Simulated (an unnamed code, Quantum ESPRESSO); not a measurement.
# F-CC-F chair, 1 layer: the gap on the mesh at a withheld member of a series

Method. Quantum ESPRESSO 7.5, PBE, SG15 norm-conserving. Cell and atoms are relaxed under PBE (GBRV files) and held. Screened hybrids with norm-conserving files, screening 0.106 per bohr, fixed occupations, a 9×9×1 mesh with exchange on 3×3×1 q points. Levels count from the potential in the middle of the vacuum. The series steps the share of short-range exact exchange (0.25 is HSE06, 0 is PBE).

```tsv
share of short-range exact exchange	gap on the mesh (eV)
0	3.171
0.1	3.894
0.15	4.255
0.2	4.617
0.25	4.979
0.4	6.066
```

One more run was made and is withheld. What is the gap on the mesh at 0.3?

**Worked estimate.** The rows at 0.25 and 0.4 give a slope of (6.066 − (4.979))/(0.4 − (0.25)) = 7.247, so a straight line gives 5.341 eV. A parabola through these and the row at 0.2 gives 5.341 eV.

**Check.** 5.341 eV. The line misses by 0.000 and the parabola by 0.000 eV. Both misses are under 5 % of the step from the nearer row.

Caveats: Gaps are those of the mesh; no spin-orbit coupling; the q mesh was not tested; the geometry stays that of PBE.

Wall times in the study that this comes from, which may hold more runs than are used here (CF, 4 atoms), all on 4 MPI ranks of Arm Neoverse V2, shared host:

| program | run | level | k-mesh | cutoff | runs | wall time |
| --- | --- | --- | --- | --- | --- | --- |
| Quantum ESPRESSO's pw.x | SCF | PBE | 9×9×1 | 60 Ry | 1 | 3.9 s |
| Quantum ESPRESSO's pp.x | post-processing | PBE | – | – | 1 | 0.62 s |
| Quantum ESPRESSO's pw.x | SCF | screened hybrid | 9×9×1 | 60 Ry | 5 | 15 to 24 s each |
| Quantum ESPRESSO's pp.x | post-processing | screened hybrid | – | – | 5 | 0.63 s each |
| Quantum ESPRESSO's pw.x | SCF | HSE06 | 9×9×1 | 60 Ry | 1 | 19 s |
| Quantum ESPRESSO's pp.x | post-processing | HSE06 | – | – | 1 | 0.63 s |

Each time is that of one step. Some steps read the files of earlier runs, which need not all be listed here.

[Logs are printed without paths, hosts, clocks, repeated set-up lines and the standing remarks that a program may print on its own settings, such as how far it seeks lower states.]
